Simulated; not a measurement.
# SnO2 (Cassiterite, P4_2/mnm): a volume series of phonon spectra

Aim: how the vibrations of SnO2 (Cassiterite) shift with volume, and the expansion that follows.

Main program and level: unnamed code; DFT LDA, scalar-relativistic, plane waves, PAW; PAW set soft_1.

Most raw output is cut from this account.

### Step 1. Starting point

It takes space group P4_2/mnm (No. 136, tetragonal). The conventional cell has a = 4.738 Å, b = 4.738 Å, c = 3.187 Å, α = 90.00°, β = 90.00°, γ = 90.00°. Nearest to Sn lie 6 O at 2.05 to 2.06 Å. O has 3 Sn at 2.05 to 2.06 Å nearest. Farther neighbours and most contacts between anions are not listed.

### Step 2. A first coarse run

A cheap single point shows whether the cell is a metal or an insulator and how far it is from rest; that sets the k-mesh and the occupations of what follows.

input.yaml

```yaml
crystal:
  lattice:
    - [4.738, 0.0, 0.0]
    - [0.0, 4.738, 0.0]
    - [0.0, 0.0, 3.1865]
  atoms:
    - { symbol: Sn, position: [0.0, 0.0, 0.0] }
    - { symbol: Sn, position: [0.5, 0.5, 0.5] }
    - { symbol: O, position: [0.3071, 0.3071, 0.0] }
    - { symbol: O, position: [0.1929, 0.8071, 0.5] }
    - { symbol: O, position: [0.6929, 0.6929, 0.0] }
    - { symbol: O, position: [0.8071, 0.1929, 0.5] }
kpoints:
  mp_grid: { grid: [4, 4, 6] }
hamiltonian:
  xc: lda
  pseudopotentials: { kind: paw, paw: { folder: soft_1 }, xc_functional: pbe }
scf:
  occupations: { method: gaussian, width: 0.1 }
  lower_state_search: "off"
output:
  forces: true
  stress: true
  eigenvalues: true
```

Started as:

```
$ dft run input.yaml --threads 18 --pin off --max-ram 92160MiB --backend cuda --events-out ev --progress --plain --runs-dir out
```

The job ended after 1.5 s (1 × NVIDIA GB200 with 18 threads of Arm Neoverse V2, shared host; peak memory 1.1 GiB; 2.2 s of CPU time).

A gap read on the k-mesh alone can miss the band edges.

This step gave:

```
pressure          : -1.067 GPa
gap on the k-mesh : 1.139 eV
volume per atom   : 11.92 Å³/atom
```

Force by atom:

```csv
atom,x (eV/Å),y (eV/Å),z (eV/Å),size
Sn1,0.000,0.000,0.000,0.000
Sn2,0.000,0.000,0.000,0.000
O3,-0.104,-0.104,0.000,0.146
O4,0.104,-0.104,0.000,0.146
O5,0.104,0.104,0.000,0.146
O6,-0.104,0.104,0.000,0.146
```

The start is under -1.1 GPa at this level and looks like an insulator or semiconductor on this mesh.

### Step 3. Finding the static equilibrium

Phonons are second derivatives about a minimum, so cell and atoms are relaxed first, inside the symmetry of the start.

Changes to input.yaml since step 2:

```diff
@@ -13,3 +13,3 @@
 kpoints:
-  mp_grid: { grid: [4, 4, 6] }
+  mp_grid: { grid: [6, 6, 8] }
 hamiltonian:
@@ -18,3 +18,3 @@
 scf:
-  occupations: { method: gaussian, width: 0.1 }
+  occupations: { method: gaussian, width: 0.02 }
   lower_state_search: "off"
@@ -24 +24,6 @@
   eigenvalues: true
+relax:
+  adjacent_minimum: "off"
+  f_tol: 0.005
+  max_steps: 80
+  cell: { stress_tol: 0.05 }
```

Run time: 4.3 s. Hardware: 1 × NVIDIA GB200 with 18 threads; peak memory 1.1 GiB.

The steps of the relaxation:

```csv
step,energy less that of the first step (eV),largest force component (eV/Å),pressure (GPa),volume (Å³)
1,0.0000,0.1038,-1.05,71.53
2,-0.0047,0.0385,-0.04,71.15
3,-0.0059,0.0093,0.14,71.03
4,-0.0058,0.0032,-0.03,71.07
5,-0.0042,0.0031,-0.07,71.07
6,-0.0043,0.0000,0.00,71.05
7*,-0.0042,0.0000,0.00,71.05
```

Relaxation steps marked * repeat the geometry before them on a plane-wave basis chosen anew for their cell, so energy and pressure can jump there. The log counts 2 steps on a newly chosen plane-wave basis, not all of them marked here; energy and pressure can jump at such steps.

The run keeps the 16 symmetry operations that it works with, so distortions that break them were not tested.

```csv
"conventional cell, symmetrised",before,after,change
a (Å),4.738,4.720,-0.4 %
b (Å),4.738,4.720,-0.4 %
c (Å),3.187,3.189,+0.1 %
volume (Å³/atom),11.92,11.84,-0.7 %
```

Numbers from this step:

```yaml
pressure: -0.001700 GPa
gap_on_the_k_mesh: 1.184 eV
volume_per_atom: 11.84 Å³/atom
```

The relaxation ends with a largest force component of 2.1e-5 eV/Å and a pressure of 0.00 GPa.

### Step 4. Tight relaxation

The relaxation is repeated with tighter thresholds on force and stress, since phonons are sensitive to what is left; a change of mesh or smearing in the input moves the cell too.

input.yaml, the sections that differ from step 3:

```yaml
crystal:
  lattice:
    - [4.720187475, 0.0, 0.0]
    - [0.0, 4.720187475, 0.0]
    - [0.0, 0.0, 3.1887663524]
  atoms:
    - { symbol: Sn, position: [0.0, 0.0, 0.0] }
    - { symbol: Sn, position: [0.5, 0.5, 0.5] }
    - { symbol: O, position: [0.3060749531, 0.3060749531, 0.0] }
    - { symbol: O, position: [0.1939250469, 0.8060749531, 0.5] }
    - { symbol: O, position: [0.6939250469, 0.6939250469, 0.0] }
    - { symbol: O, position: [0.8060749531, 0.1939250469, 0.5] }
scf:
  occupations: { method: fixed }
  lower_state_search: "off"
relax:
  adjacent_minimum: "off"
  f_tol: 0.001
  max_steps: 60
  cell: { stress_tol: 0.01 }
# kpoints, hamiltonian, output: as in step 3
```

Run time: 2.1 s. Hardware: 1 × NVIDIA GB200 with 18 threads; peak memory 1.1 GiB; 4 s of CPU time.

Little changed from the start: no atom moved by 0.005 Å and no cell edge by 0.1 %.

Numbers from this step:

```
pressure : -0.001697 GPa
```

The residual pressure is -0.0017 GPa, small enough for phonons.

### Step 5. Phonons, V/V0 1

Phonons at this volume give one point of F(V, T); meshes stay fixed along the series.

input.yaml, the sections that differ from step 4:

```yaml
output:
  eigenvalues: true
phonons:
  method: dfpt
  dielectric: true
  rigid_motions: translations
  qmesh: [2, 2, 4]
  temperatures: { t_max: 1000, t_step: 50 }
  qpath:
    path:
      - [[0.0, 0.0, 0.0], [0.0, 0.5, 0.0], [0.5, 0.5, 0.0], [0.0, 0.0, 0.0], [0.0, 0.0, 0.5], [0.0, 0.5, 0.5], [0.5, 0.5, 0.5], [0.0, 0.0, 0.5]]
      - [[0.0, 0.5, 0.0], [0.0, 0.5, 0.5]]
      - [[0.5, 0.5, 0.0], [0.5, 0.5, 0.5]]
    npoints: 10
# crystal, kpoints, hamiltonian, scf: as in step 4
# relax: removed
```

Wall time 11 s (1 × NVIDIA GB200 with 18 threads); peak memory 2.4 GiB.

This step gave:

| Property | Result |
| --- | --- |
| lowest frequency on the path | 0 cm⁻¹ |
| zero-point energy | 0.4222 eV/cell |
| point group | 4/mmm |
| highest frequency | 758.2 cm⁻¹ |
| Debye temperature from the second moment | 801 K |

LO-TO term included. The phonon branches at the labelled points (cm⁻¹):

```csv
point,branch 1,branch 2,branch 3,branch 4,branch 15,branch 16,branch 17,branch 18
Γ,0,0,0,104,595,626,732,754
halfway,62,90,104,135,594,614,740,755
X,110,110,153,153,598,598,751,751
halfway,114,114,118,118,598,598,746,746
M,78,78,117,117,599,599,741,741
halfway,52,83,132,161,597,606,735,757
Γ,0,0,0,104,595,626,732,754
halfway,87,87,163,191,585,629,666,738
Z,129,129,186,186,597,597,697,697
halfway,127,127,170,170,628,628,698,698
R,121,121,159,159,634,634,702,702
halfway,111,111,178,178,605,605,710,710
A,97,97,202,202,573,573,713,713
halfway,114,127,155,193,575,634,704,706
Z,129,129,186,186,597,597,697,697
jump to X,110,110,153,153,598,598,751,751
halfway,141,141,158,158,628,628,724,724
R,121,121,159,159,634,634,702,702
jump to M,78,78,117,117,599,599,741,741
halfway,98,98,191,191,586,586,728,728
A,97,97,202,202,573,573,713,713
```

Tetrahedra on 14 14 20, mean over bins of 10 cm⁻¹. Table of phonon density of states by wavenumber; read off at these points:

```csv
wavenumber (cm⁻¹),phonon density of states (1/cm⁻¹/cell)
5,2.0e-5
45,0.00255
75,0.0099
115,0.0448
125,0.0502
145,0.0194
185,0.0410
215,0.0377
225,0.0807
255,0.0512
295,0.0315
325,0.0234
365,0
395,0
435,0
465,0.0199
505,0.0483
515,0.0537
545,0.0500
575,0.00749
595,0.0547
615,0.0274
645,0.0129
685,0.00705
715,0.0357
755,0.0162
```

Harmonic. Thermo, by row:

```csv
T (K),F_vib (meV/atom),S (J/mol-atom/K),C_V (J/mol-atom/K)
0,70.37,0,0
50,70.26,0.88,2.338
100,69.03,4.075,7.343
150,65.94,7.838,11.33
200,60.92,11.54,14.46
250,54.02,15.04,16.84
300,45.37,18.27,18.6
350,35.12,21.24,19.9
400,23.4,23.96,20.86
450,10.32,26.47,21.59
500,-4,28.77,22.14
550,-19.46,30.9,22.58
600,-36,32.88,22.92
650,-53.52,34.73,23.2
700,-71.97,36.46,23.42
750,-91.29,38.08,23.61
800,-111.4,39.61,23.76
850,-132.3,41.05,23.89
900,-153.9,42.42,24
950,-176.3,43.72,24.09
1000,-199.2,44.96,24.17
```

The modes has structure finer than the step of the table below, so its rows give means over 25 cm⁻¹, whole bins alone (the curve runs from -10 to 791 cm⁻¹). Peaks (cm⁻¹: height): O 226.7: 0.0550, 513.8: 0.0489, 599.4: 0.0443, 715.3: 0.0323; Sn 121.0: 0.0401, 161.2: 0.0310, 302.3: 0.0211.

Phonopy on the run's constants, 13x13x17 mesh, Gaussian sigma 5.7 cm⁻¹. Modes against wavenumber; means over each step; values in 1/cm⁻¹/cell:

```csv
wavenumber (cm⁻¹),O,Sn
25,1.8e-4,6.9e-4
50,6.9e-4,0.00293
75,0.00166,0.00891
100,0.00420,0.0250
125,0.00671,0.0350
150,0.00937,0.0235
175,0.0126,0.0274
200,0.0137,0.0195
225,0.0436,0.0175
250,0.0324,0.0185
275,0.0141,0.0147
300,0.0126,0.0195
325,0.0147,0.0105
350,0.00727,0.00230
375,2.4e-5,6.8e-6
400,0,0
425,3.1e-5,2.6e-6
450,0.00644,3.7e-4
475,0.0207,7.3e-4
500,0.0435,0.00222
525,0.0421,0.00203
550,0.0343,0.00164
575,0.0132,6.4e-4
600,0.0358,0.00207
625,0.0235,0.00103
650,0.00934,5.4e-4
675,0.00470,2.9e-4
700,0.0204,6.9e-4
725,0.0306,9.9e-4
750,0.0208,6.5e-4
775,6.6e-4,1.9e-5
```

Born charge (rows field, columns displacement) (e), principal values of the symmetric part by kind of site:

```csv
atom,atoms with these values,low,middle,high,mean
Sn1,2,3.67,4.53,4.57,4.26
O3,4,-2.79,-2.27,-1.33,-2.13
```

In full for Sn1:

```
4.12 0.45 0.00
0.45 4.12 0.00
0.00 0.00 4.53
```

ε∞:

```
4.42 0.00 0.00
0.00 4.42 0.00
0.00 0.00 4.76
```

No LO-TO term. The modes at Γ (shares of kinetic energy by element, %):

```csv
mode,frequency (cm⁻¹),symmetry,Sn %,O %
1,0.0,-,79,21
2,0.0,-,79,21
3,0.0,-,79,21
4,104.0,B1g,0,100
5,146.3,B1u,92,8
6,224.1,Eu,21,79
7,224.1,Eu,21,79
8,280.2,Eu,92,8
9,280.2,Eu,92,8
10,348.9,A2g,0,100
11,459.1,A2u,21,79
12,465.7,Eg,0,100
13,465.7,Eg,0,100
14,558.2,B1u,8,92
15,595.4,Eu,8,92
16,595.4,Eu,8,92
17,625.6,A1g,0,100
18,754.5,B2g,0,100
```

Displacements in mode 4 (104.0 cm⁻¹), the largest set to 1:
```
Sn1  0.00  0.00  0.00
Sn2  0.00  0.00  0.00
O3   1.00 -1.00  0.00
O4  -1.00 -1.00  0.00
O5  -1.00  1.00  0.00
O6   1.00  1.00  0.00
```

Displacements in mode 14 (558.2 cm⁻¹), the largest set to 1:
```
Sn1  0.00  0.00  0.16
Sn2  0.00  0.00 -0.16
O3   0.00  0.00  1.00
O4   0.00  0.00 -1.00
O5   0.00  0.00  1.00
O6   0.00  0.00 -1.00
```

No mode is imaginary beyond numerical noise at the solved wavevectors.

### Step 6. Relaxing at fixed volume, V/V0 1.015

Each volume of the series is relaxed in shape and positions, since modes respond to internal strain as well.

The cell differs from the one that the last finished run ended in (a 4.720 → 4.744 Å, b 4.720 → 4.744 Å, c 3.189 → 3.205 Å).

input.yaml, the sections that differ from step 5:

```yaml
crystal:
  lattice:
    - [4.7436713813, 0.0, 0.0]
    - [0.0, 4.7436713813, 0.0]
    - [0.0, 0.0, 3.2046311228]
  atoms:
    - { symbol: Sn, position: [0.0, 0.0, 0.0] }
    - { symbol: Sn, position: [0.5, 0.5, 0.5] }
    - { symbol: O, position: [0.3060749531, 0.3060749531, 0.0] }
    - { symbol: O, position: [0.1939250469, 0.8060749531, 0.5] }
    - { symbol: O, position: [0.6939250469, 0.6939250469, 0.0] }
    - { symbol: O, position: [0.8060749531, 0.1939250469, 0.5] }
output:
  forces: true
  stress: true
  eigenvalues: true
relax:
  adjacent_minimum: "off"
  f_tol: 0.001
  max_steps: 60
  cell: { stress_tol: 0.01, fix: [volume] }
# kpoints, hamiltonian, scf: as in step 5
# phonons: removed
```

Elapsed: 4.4 s, on 1 × NVIDIA GB200 with 18 threads; peak memory 1.2 GiB.

The steps of the relaxation:

```csv
step,energy less that of the first step (eV),largest force component (eV/Å),pressure (GPa),volume (Å³)
1,0.0000,0.0347,-3.11,72.11
2,-0.0004,0.0282,-3.01,72.11
3,-0.0006,0.0083,-2.92,72.11
4,-0.0006,0.0001,-2.93,72.11
5,-0.0007,0.0001,-2.93,72.11
6,-0.0007,0.0001,-2.92,72.11
7*,-0.0007,0.0001,-2.92,72.11
```

Relaxation steps marked * repeat the geometry before them on a plane-wave basis chosen anew for their cell, so energy and pressure can jump there. The log counts 2 steps on a newly chosen plane-wave basis, not all of them marked here; energy and pressure can jump at such steps.

The run keeps the 16 symmetry operations that it works with, so distortions that break them were not tested.

```csv
"conventional cell, symmetrised",before,after,change
a (Å),4.744,4.749,+0.1 %
b (Å),4.744,4.749,+0.1 %
c (Å),3.205,3.197,-0.2 %
volume (Å³/atom),12.02,12.02,-0.0 %
```

The relaxed structure:

```xyz
6
Lattice="4.7493 0.0000 0.0000 0.0000 4.7493 0.0000 0.0000 0.0000 3.1970" Properties=species:S:1:pos:R:3 pbc="T T T"
Sn    0.0000    0.0000    0.0000
Sn    2.3747    2.3747    1.5985
O     1.4549    1.4549    0.0000
O     0.9198    3.8296    1.5985
O     3.2944    3.2944    0.0000
O     3.8296    0.9198    1.5985
```

The cell shrank by 0.0 % in volume.

### Step 7. Phonons, V/V0 1.015

input.yaml

```yaml
crystal:
  lattice:
    - [4.7493373982, 0.0, 0.0]
    - [0.0, 4.7493373982, 0.0]
    - [0.0, 0.0, 3.1969893566]
  atoms:
    - { symbol: Sn, position: [0.0, 0.0, 0.0] }
    - { symbol: Sn, position: [0.5, 0.5, 0.5] }
    - { symbol: O, position: [0.3063383949, 0.3063383949, 0.0] }
    - { symbol: O, position: [0.1936616051, 0.8063383949, 0.5] }
    - { symbol: O, position: [0.6936616051, 0.6936616051, 0.0] }
    - { symbol: O, position: [0.8063383949, 0.1936616051, 0.5] }
kpoints:
  mp_grid: { grid: [6, 6, 8] }
hamiltonian:
  xc: lda
  pseudopotentials: { kind: paw, paw: { folder: soft_1 }, xc_functional: pbe }
scf:
  occupations: { method: fixed }
  lower_state_search: "off"
output:
  eigenvalues: true
phonons:
  method: dfpt
  dielectric: true
  rigid_motions: translations
  qmesh: [2, 2, 4]
  temperatures: { t_max: 1000, t_step: 50 }
  qpath:
    path:
      - [[0.0, 0.0, 0.0], [0.0, 0.5, 0.0], [0.5, 0.5, 0.0], [0.0, 0.0, 0.0], [0.0, 0.0, 0.5], [0.0, 0.5, 0.5], [0.5, 0.5, 0.5], [0.0, 0.0, 0.5]]
      - [[0.0, 0.5, 0.0], [0.0, 0.5, 0.5]]
      - [[0.5, 0.5, 0.0], [0.5, 0.5, 0.5]]
    npoints: 10
```

It took 11 s on 1 × NVIDIA GB200 with 18 threads; peak memory 2.4 GiB; 61 s of CPU time.

No mode is imaginary beyond numerical noise at the solved wavevectors. The highest zone-centre mode (no LO–TO term) moved by -2.5 % for a volume change of +1.5 %.

### Step 8. A cell at another volume, V/V0 0.985

The cell differs from the one that the last finished run ended in (a 4.749 → 4.696 Å, b 4.749 → 4.696 Å, c 3.197 → 3.173 Å).

input.yaml, the sections that differ from step 7:

```yaml
crystal:
  lattice:
    - [4.6964675396, 0.0, 0.0]
    - [0.0, 4.6964675396, 0.0]
    - [0.0, 0.0, 3.1727421304]
  atoms:
    - { symbol: Sn, position: [0.0, 0.0, 0.0] }
    - { symbol: Sn, position: [0.5, 0.5, 0.5] }
    - { symbol: O, position: [0.3060749531, 0.3060749531, 0.0] }
    - { symbol: O, position: [0.1939250469, 0.8060749531, 0.5] }
    - { symbol: O, position: [0.6939250469, 0.6939250469, 0.0] }
    - { symbol: O, position: [0.8060749531, 0.1939250469, 0.5] }
output:
  forces: true
  stress: true
  eigenvalues: true
relax:
  adjacent_minimum: "off"
  f_tol: 0.001
  max_steps: 60
  cell: { stress_tol: 0.01, fix: [volume] }
# kpoints, hamiltonian, scf: as in step 7
# phonons: removed
```

Run time: 5.1 s. Hardware: 1 × NVIDIA GB200 with 18 threads; peak memory 1.1 GiB.

Relaxation path:

```csv
step,energy less that of the first step (eV),largest force component (eV/Å),pressure (GPa),volume (Å³)
1,0.0000,0.0366,3.39,69.98
2,-0.0005,0.0305,3.27,69.98
3,-0.0007,0.0072,3.19,69.98
4,-0.0007,0.0000,3.20,69.98
5,-0.0006,0.0001,3.19,69.98
6,-0.0006,0.0000,3.20,69.98
7*,-0.0006,0.0000,3.20,69.98
```

Relaxation steps marked * repeat the geometry before them on a plane-wave basis chosen anew for their cell, so energy and pressure can jump there. The log counts 2 steps on a newly chosen plane-wave basis, not all of them marked here; energy and pressure can jump at such steps.

The run keeps the 16 symmetry operations that it works with, so distortions that break them were not tested.

```csv
"conventional cell, symmetrised",before,after,change
a (Å),4.696,4.691,-0.1 %
b (Å),4.696,4.691,-0.1 %
c (Å),3.173,3.180,+0.2 %
volume (Å³/atom),11.66,11.66,-0.0 %
```

Final coordinates:

```xyz
6
Lattice="4.6910 0.0000 0.0000 0.0000 4.6910 0.0000 0.0000 0.0000 3.1802" Properties=species:S:1:pos:R:3 pbc="T T T"
Sn    0.0000    0.0000    0.0000
Sn    2.3455    2.3455    1.5901
O     1.4347    1.4347    0.0000
O     0.9107    3.7802    1.5901
O     3.2562    3.2562    0.0000
O     3.7802    0.9107    1.5901
```

The cell shrank by 0.0 % in volume.

### Step 9. Lattice dynamics at this volume, V/V0 0.985

The same q-mesh and k-mesh are kept at every volume, so that much of their error can cancel in the differences.

input.yaml

```yaml
crystal:
  lattice:
    - [4.6909570417, 0.0, 0.0]
    - [0.0, 4.6909570417, 0.0]
    - [0.0, 0.0, 3.1802005904]
  atoms:
    - { symbol: Sn, position: [0.0, 0.0, 0.0] }
    - { symbol: Sn, position: [0.5, 0.5, 0.5] }
    - { symbol: O, position: [0.305852706, 0.305852706, 0.0] }
    - { symbol: O, position: [0.194147294, 0.805852706, 0.5] }
    - { symbol: O, position: [0.694147294, 0.694147294, 0.0] }
    - { symbol: O, position: [0.805852706, 0.194147294, 0.5] }
kpoints:
  mp_grid: { grid: [6, 6, 8] }
hamiltonian:
  xc: lda
  pseudopotentials: { kind: paw, paw: { folder: soft_1 }, xc_functional: pbe }
scf:
  occupations: { method: fixed }
  lower_state_search: "off"
output:
  eigenvalues: true
phonons:
  method: dfpt
  dielectric: true
  rigid_motions: translations
  qmesh: [2, 2, 4]
  temperatures: { t_max: 1000, t_step: 50 }
  qpath:
    path:
      - [[0.0, 0.0, 0.0], [0.0, 0.5, 0.0], [0.5, 0.5, 0.0], [0.0, 0.0, 0.0], [0.0, 0.0, 0.5], [0.0, 0.5, 0.5], [0.5, 0.5, 0.5], [0.0, 0.0, 0.5]]
      - [[0.0, 0.5, 0.0], [0.0, 0.5, 0.5]]
      - [[0.5, 0.5, 0.0], [0.5, 0.5, 0.5]]
    npoints: 10
```

It took 11 s on 1 × NVIDIA GB200 with 18 threads; peak memory 2.4 GiB; 60 s of CPU time.

LO-TO term included. The phonon branches at the labelled points (cm⁻¹):

```csv
point,branch 1,branch 2,branch 3,branch 4,branch 15,branch 16,branch 17,branch 18
Γ,0,0,0,90,616,643,752,774
halfway,63,92,106,127,613,631,760,774
X,111,111,153,153,615,615,771,771
halfway,114,114,120,120,617,617,765,765
M,77,77,118,118,619,619,759,759
halfway,51,84,133,156,616,624,754,776
Γ,0,0,0,90,616,643,752,774
halfway,88,88,156,194,606,642,681,757
Z,127,127,190,190,607,607,715,715
halfway,126,126,174,174,644,644,718,718
R,120,120,162,162,650,650,722,722
halfway,109,109,181,181,623,623,728,728
A,93,93,207,207,594,594,731,731
halfway,112,126,159,197,594,650,722,725
Z,127,127,190,190,607,607,715,715
jump to X,111,111,153,153,615,615,771,771
halfway,143,143,159,159,644,644,743,743
R,120,120,162,162,650,650,722,722
jump to M,77,77,118,118,619,619,759,759
halfway,97,97,192,192,606,606,746,746
A,93,93,207,207,594,594,731,731
```

No mode is imaginary beyond numerical noise at the solved wavevectors. The highest zone-centre mode (no LO–TO term) moved by +2.5 % for a volume change of -1.5 %.

(Part 1 of 2 ends here.)

[Logs are printed without paths, hosts, clocks, repeated set-up lines and the standing remarks that a program may print on its own settings, such as how far it seeks lower states.]

[Hosts, paths, dates, database ids (printed as entryN), source tags and the programs' standing remarks are cut or masked in the printed files.]

[A step with changed settings may run another functional than the one named; its input shows which.]

[Of the runs on displaced cells, only some may be shown.]
